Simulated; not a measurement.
# TiN/Be2C/Au: predicting the current at a higher bias

Set-up. Plane waves with PAW datasets, PBE. The lower electrode is TiN (rock salt 111), the upper Au (fcc 111) and the barrier 12 atomic planes of Be2C (fluorite 111), 13.0 Å between the electrodes' last planes; the interfaces come from a short slab relaxed first (with D3(BJ) where the barrier is layered). Density and potential are solved under bias with the ions held; a positive bias raises the lower lead's Fermi level. The zero-bias conductance is G₀ = 3.37e13 S/m². The mesh check is the change of the current on every other mesh point.

What is known so far:

| V (V) | J (ampere/m²) | J / G₀V | mesh check (%) | lead misfit (meV) |
| --- | --- | --- | --- | --- |
| −0.20 | −5.62e12 | 0.8334 | 10 | 55 |
| +0.20 | 7.86e12 | 1.1653 | 3 | 56 |

Task: Write J = G₀V (1 + aV + bV²), the first terms of a series in the bias, fix a and b from the two rows, and predict J at +0.3 V.

A: The odd part gives a = (1.1653 − 0.8334) / (2 × 0.2) = 0.830 V⁻¹, and the even part b = ((1.1653 + 0.8334) / 2 − 1) / 0.2² = −0.016 V⁻². At 0.3 V the bracket is 1 + (0.249) + (−0.001) = 1.247, so J = 1.26e13 ampere/m².

What the calculation gave: The run gave 1.21e13 ampere/m² (J / G₀V = 1.197), with a mesh check of 1 %. The prediction is 1.04 times that, a miss under 10 %. The even part b rests on a departure from 1 smaller than the two mesh checks could make it, so its size and sign weren't secure.

**Limits.** The interfaces are ideal, one cell wide, strained to a common net and relaxed from one registry with their symmetry kept. No spin-orbit coupling, phonons, disorder or image charges enter. The rows shown are chosen by tests on error estimates (under 100 to 120 %), lead steps (under 150 meV, though the program warns over 25), intact interfaces and, for fits, a steady trend in the rows shown; the data set holds 87 series of this kind, and not all pass.

What the underlying runs cost (PBE, cutoff 420 eV), all on 4 threads of Arm Neoverse V1, shared host:

| run | formula | atoms | k-mesh | wall time |
| --- | --- | --- | --- | --- |
| cell relaxation | Au | 3 | 12×12×4 | 6.3 s |
| relaxation of atoms | Ti2Be6Au4C3N2 | 17 | 8×8×1 | 56 s |
| SCF and current under bias | Ti9Be8Au10C4N8 | 39 | 12×12×1 | 27 min |
